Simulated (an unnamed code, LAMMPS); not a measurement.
# Relaxing amorphous 88SiO2-12TiO2 (mol %) (96 atoms), part 2 of 4

Wanted: the relaxed structure of amorphous 88SiO2-12TiO2 (mol %) (96 atoms) and its electronic structure.

unnamed code; Kohn-Sham DFT, PBE, PAW (set soft_2), plane waves.

The cell: 28 Si, 4 Ti and 64 O. The quench rate of 50 K/ps is many orders above laboratory rates. The network of bonds at the start is that of the classical potential that made the cell. Only the Γ point is sampled in the main run, in a cell whose shortest periodic width is 11 Å.

So far. Step 3 (Single point at the start): Neighbours are counted within 2.16 Å (O-Si), 2.64 Å (O-Ti).

### 4. Cell and atoms relaxed

Cell and atoms are freed together, to release stress as well as forces.

The input, input.yaml:

```yaml
crystal:
  lattice:
    - [11.2379, 0.0, 0.0]
    - [0.0, 11.2379, 0.0]
    - [0.0, 0.0, 11.2379]
  atoms:
    [... the 96 atom lines of step 3 ...]
kpoints:
  mp_grid: { grid: [1, 1, 1] }
hamiltonian:
  xc: pbe
scf:
  occupations: { method: fermi_dirac, width: 0.025 }
output:
  forces: true
relax:
  f_tol: 0.04
  max_steps: 250
  cell: {}
```

Launch:

```sh
dft run input.yaml --threads 4 --pin off --max-ram 8192MiB --backend cpu --events-out ev --progress --plain --runs-dir out
```

Numbers of over 12 decimals in the logs are rounded to 6 here.

What it wrote:

```text
[...]
Crystal: 96 atoms, lattice volume = 1419.239 Å³
Basis set: ecut = 420 eV, 27633 PW (Γ), exchange–correlation on 160×160×160 points (8 copies of the dense FFT grid, shifted against one another)
Bands: 368, of which v1, the nominal top of the filled ones, is band 272 counted from 1 (271 counted from 0)
Symmetry: 1 space group operations
[...]
k-points: 1
[...]
SCF iter   1: F=—  HF=-64213.147916 eV  |F-HF|=—  |Δ(HF+E_count)|=         —  Δρ=3.32e-3  dr2=3.15e-1  ethr=1.77e-3  ⟨swp⟩=6.0  Hψ=1742  notcnv=0  defer=47
[...]
SCF iter  11: F=-64213.069867 eV  HF=-64213.069867 eV  |F-HF|=3.09e-8  |Δ(HF+E_count)|=  5.09e-10  Δρ=2.14e-6  dr2=7.49e-8  ethr=1.84e-11  ⟨swp⟩=4.0  Hψ=1111  notcnv=0
SCF 1 converged in 11 iterations: F = -64213.069867 eV  dr2 = 7.49e-8
[...]
relax step   1: F+E_penalty+E_count = -64213.06986718 eV  Δ(F+E_penalty+E_count) = +0.000e0 eV  max|allowed force component| = 2.782e0 eV/Å  Δτ_max = 0.0000 Å  P = +2.086 GPa  Ω = 1419.239 Å³  (11 SCF iters, dr2 threshold 1.00e-7 eV, accepted)
[... from here on, the SCF cycles and remarks between the steps are left out ...]
relax step   2: F+E_penalty+E_count = -64215.18785464 eV  Δ(F+E_penalty+E_count) = -2.118e0 eV  max|allowed force component| = 1.864e0 eV/Å  Δτ_max = 0.1045 Å  P = +1.097 GPa  Ω = 1412.824 Å³  energy of the carried Pulay correction = +2.181e-2 eV  (8 SCF iters, dr2 threshold 9.60e-6 eV, accepted)
relax step   3: F+E_penalty+E_count = -64217.52451372 eV  Δ(F+E_penalty+E_count) = -2.337e0 eV  max|allowed force component| = 4.032e-1 eV/Å  Δτ_max = 0.1935 Å  P = -0.041 GPa  Ω = 1382.466 Å³  energy of the carried Pulay correction = +1.264e-1 eV  (9 SCF iters, dr2 threshold 9.60e-6 eV, accepted)
relax step   4: F+E_penalty+E_count = -64217.74467406 eV  Δ(F+E_penalty+E_count) = -2.202e-1 eV  max|allowed force component| = 3.129e-1 eV/Å  Δτ_max = 0.0551 Å  P = -0.106 GPa  Ω = 1373.548 Å³  energy of the carried Pulay correction = +1.576e-1 eV  (8 SCF iters, dr2 threshold 9.60e-6 eV, accepted)
relax step   5: F+E_penalty+E_count = -64217.87808233 eV  Δ(F+E_penalty+E_count) = -1.334e-1 eV  max|allowed force component| = 8.166e-1 eV/Å  Δτ_max = 0.1734 Å  P = +0.017 GPa  Ω = 1364.696 Å³  energy of the carried Pulay correction = +1.887e-1 eV  (9 SCF iters, dr2 threshold 6.12e-6 eV, accepted)
relax step   6: F+E_penalty+E_count = -64217.93883725 eV  Δ(F+E_penalty+E_count) = -6.075e-2 eV  max|allowed force component| = 5.121e-1 eV/Å  Δτ_max = 0.0528 Å  P = +0.148 GPa  Ω = 1362.547 Å³  energy of the carried Pulay correction = +1.963e-1 eV  (7 SCF iters, dr2 threshold 9.60e-6 eV, accepted)
relax step   7: F+E_penalty+E_count = -64217.98153248 eV  Δ(F+E_penalty+E_count) = -4.270e-2 eV  max|allowed force component| = 2.226e-1 eV/Å  Δτ_max = 0.0652 Å  P = -0.123 GPa  Ω = 1363.600 Å³  energy of the carried Pulay correction = +1.925e-1 eV  (7 SCF iters, dr2 threshold 9.60e-6 eV, accepted)
relax step   8: F+E_penalty+E_count = -64218.04143554 eV  Δ(F+E_penalty+E_count) = -5.990e-2 eV  max|allowed force component| = 2.103e-1 eV/Å  Δτ_max = 0.2000 Å  P = -0.059 GPa  Ω = 1359.838 Å³  energy of the carried Pulay correction = +2.058e-1 eV  (9 SCF iters, dr2 threshold 3.10e-6 eV, accepted)
relax step   9: F+E_penalty+E_count = -64218.11599689 eV  Δ(F+E_penalty+E_count) = -7.456e-2 eV  max|allowed force component| = 6.358e-1 eV/Å  Δτ_max = 0.1950 Å  P = -0.189 GPa  Ω = 1355.840 Å³  energy of the carried Pulay correction = +2.200e-1 eV  (9 SCF iters, dr2 threshold 2.76e-6 eV, accepted)
relax step  10: F+E_penalty+E_count = -64218.21818629 eV  Δ(F+E_penalty+E_count) = -1.022e-1 eV  max|allowed force component| = 5.320e-1 eV/Å  Δτ_max = 0.1952 Å  P = -0.009 GPa  Ω = 1348.542 Å³  energy of the carried Pulay correction = +2.460e-1 eV  (9 SCF iters, dr2 threshold 9.60e-6 eV, accepted)
relax step  11: F+E_penalty+E_count = -64218.23264194 eV  Δ(F+E_penalty+E_count) = -1.446e-2 eV  max|allowed force component| = 5.006e-1 eV/Å  Δτ_max = 0.0064 Å  P = -0.002 GPa  Ω = 1348.342 Å³  energy of the carried Pulay correction = +2.467e-1 eV  (5 SCF iters, dr2 threshold 9.60e-6 eV, accepted)
relax step  12: F+E_penalty+E_count = -64218.31777359 eV  Δ(F+E_penalty+E_count) = -8.513e-2 eV  max|allowed force component| = 2.060e-1 eV/Å  Δτ_max = 0.2000 Å  P = -0.100 GPa  Ω = 1355.453 Å³  energy of the carried Pulay correction = +2.214e-1 eV  (9 SCF iters, dr2 threshold 9.60e-6 eV, accepted)
relax step  13: F+E_penalty+E_count = -64218.35592967 eV  Δ(F+E_penalty+E_count) = -3.816e-2 eV  max|allowed force component| = 1.293e-1 eV/Å  Δτ_max = 0.0965 Å  P = +0.030 GPa  Ω = 1353.835 Å³  energy of the carried Pulay correction = +2.271e-1 eV  (9 SCF iters, dr2 threshold 2.65e-6 eV, accepted)
relax step  14: F+E_penalty+E_count = -64218.34725460 eV  Δ(F+E_penalty+E_count) = +8.675e-3 eV  max|allowed force component| = 1.055e-1 eV/Å  Δτ_max = 0.0547 Å  P = +0.042 GPa  Ω = 1356.676 Å³  energy of the carried Pulay correction = +2.170e-1 eV  (8 SCF iters, dr2 threshold 1.04e-6 eV, accepted)
[...]
relax step  21: F+E_penalty+E_count = -64218.30851842 eV  Δ(F+E_penalty+E_count) = -5.499e-5 eV  max|allowed force component| = 2.601e-2 eV/Å  Δτ_max = 0.0060 Å  P = -0.031 GPa  Ω = 1351.494 Å³  energy of the carried Pulay correction = +2.763e-2 eV  (7 SCF iters, dr2 threshold 2.30e-7 eV, accepted)
relax step  22: F+E_penalty+E_count = -64218.31154958 eV  Δ(F+E_penalty+E_count) = -3.031e-3 eV  max|allowed force component| = 1.866e-2 eV/Å  Δτ_max = 0.0212 Å  P = -0.026 GPa  Ω = 1350.880 Å³  energy of the carried Pulay correction = +2.966e-2 eV  (10 SCF iters, dr2 threshold 8.65e-9 eV, accepted)
relax step  23: F+E_penalty+E_count = -64218.32380844 eV  Δ(F+E_penalty+E_count) = -1.226e-2 eV  max|allowed force component| = 8.468e-2 eV/Å  Δτ_max = 0.0897 Å  P = -0.083 GPa  Ω = 1347.394 Å³  energy of the carried Pulay correction = +4.116e-2 eV  (13 SCF iters, accepted)
relax step  24: F+E_penalty+E_count = -64218.32187473 eV  Δ(F+E_penalty+E_count) = +1.934e-3 eV  max|allowed force component| = 3.502e-2 eV/Å  Δτ_max = 0.0414 Å  P = -0.001 GPa  Ω = 1348.372 Å³  energy of the carried Pulay correction = +3.796e-2 eV  (8 SCF iters, dr2 threshold 4.48e-7 eV, accepted)
relax step  25: F+E_penalty+E_count = -64218.28490937 eV  Δ(F+E_penalty+E_count) = +3.697e-2 eV  max|allowed force component| = 3.528e-2 eV/Å  Δτ_max = 0.0000 Å  P = -0.033 GPa  Ω = 1348.372 Å³  stress off target by 1.01e-1 GPa  SCF on the basis re-selected at this cell (its energy is not comparable with the rows above)  (8 SCF iters)
relax step  26: F+E_penalty+E_count = -64218.29337974 eV  Δ(F+E_penalty+E_count) = -8.470e-3 eV  max|allowed force component| = 3.991e-2 eV/Å  Δτ_max = 0.0268 Å  P = -0.005 GPa  Ω = 1346.688 Å³  energy of the carried Pulay correction = +5.828e-3 eV  (10 SCF iters, dr2 threshold 2.57e-8 eV, accepted)
relax step  27: F+E_penalty+E_count = -64218.30779338 eV  Δ(F+E_penalty+E_count) = -1.441e-2 eV  max|allowed force component| = 1.228e-1 eV/Å  Δτ_max = 0.1043 Å  P = -0.054 GPa  Ω = 1341.355 Å³  energy of the carried Pulay correction = +2.404e-2 eV  (14 SCF iters, rejected (line search))
relax step  28: F+E_penalty+E_count = -64218.30298968 eV  Δ(F+E_penalty+E_count) = -9.610e-3 eV  max|allowed force component| = 1.186e-1 eV/Å  Δτ_max = 0.0341 Å  P = +0.073 GPa  Ω = 1344.263 Å³  energy of the carried Pulay correction = +1.414e-2 eV  (14 SCF iters, accepted)
relax step  29: F+E_penalty+E_count = -64218.30823375 eV  Δ(F+E_penalty+E_count) = -5.244e-3 eV  max|allowed force component| = 7.930e-2 eV/Å  Δτ_max = 0.0443 Å  P = -0.052 GPa  Ω = 1342.959 Å³  energy of the carried Pulay correction = +1.852e-2 eV  (8 SCF iters, dr2 threshold 8.79e-7 eV, accepted)
relax step  30: F+E_penalty+E_count = -64218.30325387 eV  Δ(F+E_penalty+E_count) = +4.980e-3 eV  max|allowed force component| = 2.178e-1 eV/Å  Δτ_max = 0.0237 Å  P = -0.056 GPa  Ω = 1343.324 Å³  energy of the carried Pulay correction = +1.726e-2 eV  (8 SCF iters, dr2 threshold 3.93e-7 eV, rejected (line search))
relax step  31: F+E_penalty+E_count = -64218.30826480 eV  Δ(F+E_penalty+E_count) = -3.106e-5 eV  max|allowed force component| = 6.988e-2 eV/Å  Δτ_max = 0.0118 Å  P = +0.012 GPa  Ω = 1343.236 Å³  energy of the carried Pulay correction = +1.760e-2 eV  (12 SCF iters, accepted)
relax step  32: F+E_penalty+E_count = -64218.30691576 eV  Δ(F+E_penalty+E_count) = +1.349e-3 eV  max|allowed force component| = 1.944e-2 eV/Å  Δτ_max = 0.0086 Å  P = +0.003 GPa  Ω = 1343.753 Å³  energy of the carried Pulay correction = +1.585e-2 eV  (7 SCF iters, dr2 threshold 3.05e-7 eV, accepted)
relax step  33: F+E_penalty+E_count = -64218.29361346 eV  Δ(F+E_penalty+E_count) = +1.330e-2 eV  max|allowed force component| = 1.932e-2 eV/Å  Δτ_max = 0.0000 Å  P = -0.005 GPa  Ω = 1343.753 Å³  stress off target by 3.41e-2 GPa  SCF on the basis re-selected at this cell (its energy is not comparable with the rows above)  (8 SCF iters)
[...]
SCF converged after 8 iterations
Free energy (F): -64218.293613 eV
[...]
Internal energy: -64218.293613 eV  (E = F + TS)
E sigma→0 (E₀):  -64218.293613 eV
Fermi energy:    4.334285 eV
[...]
--- Forces (eV/Å), atoms counted from 1 ---
  atom   1  Si    -0.00391065     0.00014570     0.00006973
  atom   2  Si     0.00683668    -0.00726925     0.00629939
  atom   3  Si     0.00239213     0.00070374    -0.00449466
  atom   4  Si    -0.00216682     0.00038153    -0.00109366
  atom   5  Si     0.00754562     0.00059864     0.00065312
  atom   6  Si    -0.00370700    -0.00239848     0.00240328
  atom   7  Si     0.00279873    -0.00139353     0.00310093
  atom   8  Si     0.00147361     0.00003728    -0.00019328
  atom   9  Si    -0.00085214    -0.00115275     0.00294200
  atom  10  Si     0.00170580     0.00056553     0.00002025
  atom  11  Si     0.01166969     0.00572799     0.00804209
  atom  12  Si    -0.00343503     0.00594178     0.00043929
  atom  13  Si    -0.01108580     0.00910506     0.00091521
  atom  14  Si     0.00244313     0.00106762     0.00187967
[...]
atom  95  O     -0.00018293    -0.00154896    -0.00218196
  atom  96  O     -0.00055100    -0.00042181    -0.00048087
  max |Σ_I F_I| component: 3.47e-5 eV/Å
--- Stress (GPa, compression-positive) ---
        0.010159       0.008341       0.021805
        0.008338      -0.006294      -0.006675
        0.021805      -0.006676      -0.018913
  P = ⅓ Tr σ = -0.0050 GPa (-0.050 kbar)
--- Relaxed structure (30 steps of the walk, 28 accepted, 3 SCFs on fresh bases) ---
  F+E_penalty+E_count = -64218.29361346 eV   max|allowed force component| = 1.932e-2 eV/Å   (the final SCF, on the basis selected at the relaxed cell)
  cell:  # Å, volume = 1343.7534 Å³
    - [11.349551, 0.060995, 0.202269]
    - [0.060995, 10.663688, -0.334715]
    - [0.202269, -0.334715, 11.117345]
  atoms:
    - { symbol: Si, position: [0.303211, 0.768235, 0.419945] }
    - { symbol: Si, position: [0.057364, 0.408185, 0.073830] }
    - { symbol: Si, position: [0.192123, 0.851755, 0.179519] }
    - { symbol: Si, position: [0.928413, 0.830052, 0.194337] }
[...]
- { symbol: O, position: [0.318142, 0.623979, 0.807174] }
```

It took 9.3 min on 4 threads of Arm Neoverse V1, shared host; peak memory 1.8 GiB.

The steps of the relaxation (22 of 33):

```
step  energy less that of the first step (eV)  largest force component (eV/Å)  pressure (GPa)  volume (Å³)
   1                                   0.0000                          2.7822            2.09      1419.24
   3                                  -4.4546                          0.4032           -0.04      1382.47
   4                                  -4.6748                          0.3129           -0.11      1373.55
   6                                  -4.8690                          0.5121            0.15      1362.55
   7                                  -4.9117                          0.2226           -0.12      1363.60
   9                                  -5.0461                          0.6358           -0.19      1355.84
  10                                  -5.1483                          0.5320           -0.01      1348.54
  12                                  -5.2479                          0.2060           -0.10      1355.45
  13                                  -5.2861                          0.1293            0.03      1353.84
  15                                  -5.2808                          0.1377           -0.04      1356.76
  16                                  -5.2816                          0.0489           -0.01      1358.36
 18*                                  -5.1999                          0.0316           -0.17      1359.73
  19                                  -5.2345                          0.0716            0.19      1351.41
  21                                  -5.2387                          0.0260           -0.03      1351.49
  22                                  -5.2417                          0.0187           -0.03      1350.88
  24                                  -5.2520                          0.0350            0.00      1348.37
 25*                                  -5.2150                          0.0353           -0.03      1348.37
  27                                  -5.2379                          0.1228           -0.05      1341.36
  28                                  -5.2331                          0.1186            0.07      1344.26
  30                                  -5.2334                          0.2178           -0.06      1343.32
  31                                  -5.2384                          0.0699            0.01      1343.24
 33*                                  -5.2237                          0.0193           -0.01      1343.75
```

Relaxation steps marked * repeat the geometry before them on a plane-wave basis chosen anew for their cell, so energy and pressure can jump there. Other such steps can lie between the rows shown. Relaxation steps 27, 30 were tried and not accepted.

```
     cell as run  before   after  change
           a (Å)  11.238  11.352  +1.0 %
           b (Å)  11.238  10.669  -5.1 %
           c (Å)  11.238  11.124  -1.0 %
           α (°)   90.00   93.52  +3.9 %
           β (°)   90.00   87.95  -2.3 %
           γ (°)   90.00   89.40  -0.7 %
volume (Å³/atom)   14.78   14.00  -5.3 %
```

The atoms that moved most (Å, as changes of fractional coordinates times the final cell):

```
atom      dx      dy      dz  length
 O74  -0.333   0.758   0.003   0.828
 O46   0.019   0.356   0.482   0.599
 O62   0.225  -0.365  -0.407   0.591
Si16   0.320  -0.327  -0.252   0.522
 O67   0.223   0.300  -0.349   0.511
 O94   0.110  -0.205   0.450   0.507
 O38   0.146   0.376   0.279   0.491
 O54  -0.030  -0.347   0.340   0.487
```

The relaxation changed the energy by -54.4 meV/atom, and atoms moved by 0.29 Å r.m.s., 0.83 Å at most.

### 5. Structure statistics after relaxation

Bonds before and after, by the cutoffs listed below:

```
pair  bonds before  bonds after  mean before (Å)  mean after (Å)  spread before (Å)  spread after (Å)
O-Si           112          113            1.629           1.643              0.045             0.042
O-Ti            16           17            1.800           1.869              0.028             0.147
```

Density 2.47 g/cm³, 14.00 Å³ an atom.

Pair distribution functions g(r), in bins of 0.2 Å:

```
r (Å)  total   O-O   O-Si  O-Ti  Si-Si  Si-Ti  Ti-Ti
 1.50   0.33  0.00   0.84  0.00   0.00   0.00   0.00
 1.70   4.55  0.00  11.34  2.65   0.00   0.00   0.00
 1.90   0.54  0.00   0.36  7.26   0.00   0.00   0.00
 2.10   0.00  0.00   0.00  0.00   0.00   0.00   0.00
 2.30   0.00  0.00   0.00  0.00   0.00   0.00   0.00
 2.50   0.68  1.49   0.00  0.35   0.00   0.00   0.00
 2.70   2.12  4.75   0.00  0.00   0.18   0.00   0.00
 2.90   0.76  1.23   0.10  0.24   1.75   0.56   0.00
 3.10   0.90  0.67   0.46  0.65   4.22   0.99   0.00
 3.30   0.83  0.87   0.58  0.00   1.03   5.29   0.00
 3.50   0.82  0.55   1.26  1.01   0.00   0.78   5.25
 3.70   1.00  0.59   1.61  1.68   0.10   0.34   0.00
 3.90   0.95  0.41   1.73  0.82   0.45   0.30   0.00
 4.10   1.16  0.64   1.77  1.12   1.12   0.86   0.00
 4.30   1.31  0.81   1.75  2.37   1.12   1.29   3.65
 4.50   0.94  1.04   0.67  1.15   1.61   0.71   0.00
 4.70   1.00  1.26   0.62  0.87   1.43   1.08   0.00
 4.90   0.96  1.46   0.46  0.35   1.21   0.60   0.00
 5.10   1.10  1.50   0.74  0.64   0.89   1.11   0.00
```

Bonds by pair of elements; cutoffs follow the first minimum of g(r), held within bounds set by covalent radii, and pairs that aren't listed don't count as bonded:

```
pair A-B  cutoff (Å)  bonds  mean length (Å)  spread (Å)  shortest (Å)  B about A  A about B
    O-Si        2.16    113             1.64       0.042          1.59       1.77       4.04
    O-Ti        2.64     17             1.87       0.147          1.78      0.266       4.25
```

How many atoms have how many bonded neighbours:

```
element  mean   2  3   4  5
      O  2.03  62  2   0  0
     Si  4.04   0  0  27  1
     Ti  4.25   0  0   3  1
```

Bond angles (no mean is given where the spread exceeds 20°):

```
  angle  count  mean (°)  spread (°)
 O-Si-O    172       109         8.1
Si-O-Si     50       142        14.7
 O-Ti-O     28       108        17.2
Si-O-Ti     17       140        13.5
Ti-O-Ti      1       107           0
```

Oxygen atoms by the number of network formers (Si, P, Ge, B, Al, As, Ga) bound to them:

```
network formers bound to O  O atoms  per cent
                         0        0         0
                         1       16        25
                         2       47      73.4
                         3        1       1.6
```

Network units: each former by its oxygen neighbours and how many of them bridge to another former:

```
former  O neighbours  bridging O  atoms
    Si             4           2      2
    Si             4           3     12
    Si             4           4     13
    Si             5           5      1
```

Bond length by coordination (bonds to H left out):

```
element  coordination  atoms  mean bond length (Å)
      O             2     62                  1.66
      O             3      2                  1.91
     Si             4     27                  1.64
     Si             5      1                  1.74
     Ti             4      3                  1.83
     Ti             5      1                  1.97
```

Rings of the network by King's shortest-path rule, up to 12 atoms, one path for each pair of neighbours; H, halogens, alkali and alkaline-earth atoms are left out, and the last column divides by all other atoms, bonded or not:

```
ring size (atoms)  rings  per network atom
                6      2             0.021
                8     10             0.104
               10     16             0.167
               12     17             0.177
```

First main peaks of g(r), for some of the pairs, lie near 2.7 Å (O-O), 1.6 Å (O-Si), 1.8 Å (O-Ti), 3.1 Å (Si-Si) and 3.3 Å (Si-Ti). With the cutoffs above, 97 % of O atoms have 2, 96 % of Si atoms have 4 and 75 % of Ti atoms have 4 bonded neighbours. The O-Si-O angle averages 109° with a spread of 8°. Counting bonds to Si alone, not to Ti, 73 % of the oxygens join two of these atoms and 25 % one; 2 % join three. The commonest Si unit has 4 oxygens, 4 of them shared with other formers (13 of 28 atoms). Rings of 12 atoms are the most common (38 % of those counted); sizes run from 6 to 12, where the search stops.

(Continued in part 3 of 4.)

[Logs are printed without paths, hosts, clocks, repeated set-up lines and the standing remarks that a program may print on its own settings, such as how far it seeks lower states.]

[Hosts, paths, dates, database ids (printed as entryN), source tags and the programs' standing remarks are cut or masked in the printed files.]
